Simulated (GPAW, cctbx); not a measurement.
# Reading charge transfer from structure factors

Cd4Te3Se, P-43m (no. 215), a = 6.4970 Å, b = 6.4970 Å, c = 6.4970 Å, α = 90.00°, β = 90.00°, γ = 90.00°.

```csv
atom,mult.,x,y,z
Te1,3,0,0,1/2
Cd1,4,0.2583,0.2583,0.7417
Se1,1,1/2,1/2,1/2
```

The cell is our own: ordered zincblende alloy in the eight-atom cube, 3 of 4 Se sites given to Te.

Absolute values of the static structure factors of the conventional cell from DFT (PBE, GPAW) against free spherical atoms, in electrons:

| hkl | d (Å) | free atoms | crystal |
| --- | --- | --- | --- |
| 010 | 6.497 | 7.61 | 7.64 |
| 011 | 4.594 | 16.08 | 16.03 |
| 111 | 3.751 | 239.72 | 239.91 |
| 020 | 3.248 | 2.99 | 2.37 |
| 021 | 2.905 | 23.64 | 23.56 |
| 121 | 2.652 | 22.46 | 22.37 |
| 022 | 2.297 | 297.67 | 297.38 |
| 122 | 2.166 | 6.65 | 6.63 |
| 030 | 2.166 | 37.15 | 37.11 |
| 031 | 2.054 | 15.03 | 15.01 |

**Question.** Which way does charge move, and which reflections show it best?

Project each element's phase sum on the total phase. |F| rises if density moves to atoms that scatter in phase and falls if it moves to atoms that scatter against it; the rule is for low angles, since changes of shape take over beyond. Where all elements are in phase the terms compete, and the compactness of the donor's and the acceptor's density matters too.

| hkl | Te in phase | Cd in phase | Se in phase | change (e) | (%) |
| --- | --- | --- | --- | --- | --- |
| 010 | +1.0 | -0.2 | -1.0 | +0.03 | +0.4 |
| 011 | +1.0 | 0.0 | -1.0 | -0.05 | -0.3 |
| 111 | +2.1 | +2.8 | +0.7 | +0.19 | +0.1 |
| 020 | -3.0 | +4.0 | -1.0 | -0.63 | -20.9 |
| 021 | +1.0 | +0.2 | -1.0 | -0.08 | -0.4 |
| 121 | +0.7 | +0.3 | -0.7 | -0.09 | -0.4 |
| 022 | +3.0 | +4.0 | +1.0 | -0.29 | -0.1 |
| 122 | +1.0 | -0.2 | -1.0 | -0.01 | -0.2 |

Low-angle reflections that set elements apart and change by more than 0.05 e: 011, 020, 021 and 121 (010 and 122 hardly move and tell little). The signs fit a gain of density on Te and Se and a loss on Cd. The best witness is 020, -20.9 %, where Se enters with -1.0. The real-space density agrees: Voronoi charges Te -0.23, Cd +0.25, Se -0.32 e. The shortest bond, Cd–Se, has Δρ = +0.06 e/Å³ at its midpoint.

What the underlying runs cost (Cd4Te3Se), on shared hosts:

| program | run | level | atoms | k-mesh | cutoff | hardware | wall time |
| --- | --- | --- | --- | --- | --- | --- | --- |
| GPAW | relaxation | PBE | 8 | 3×3×3 | 650 eV | 4 MPI ranks of AMD EPYC 9B14 (Zen 4) | 64 s |
| GPAW | SCF and density | PBE | 8 | 4×4×4 | 600 eV | 4 MPI ranks of AMD EPYC 9B14 (Zen 4) | 21 s |
| cctbx | structure factors | – | – | – | – | 1 thread of AMD EPYC 9B14 (Zen 4) | 0.28 s |

Each time is that of one step. Some steps read the files of earlier runs, which need not all be listed here.

[Outputs are excerpts: Python notices, other lines and further rows are left out; steps that failed or that the build refused (PBEsol, TPSS) are not shown.]

[Logs are printed without paths, hosts, clocks, repeated set-up lines and the standing remarks that a program may print on its own settings, such as how far it seeks lower states.]
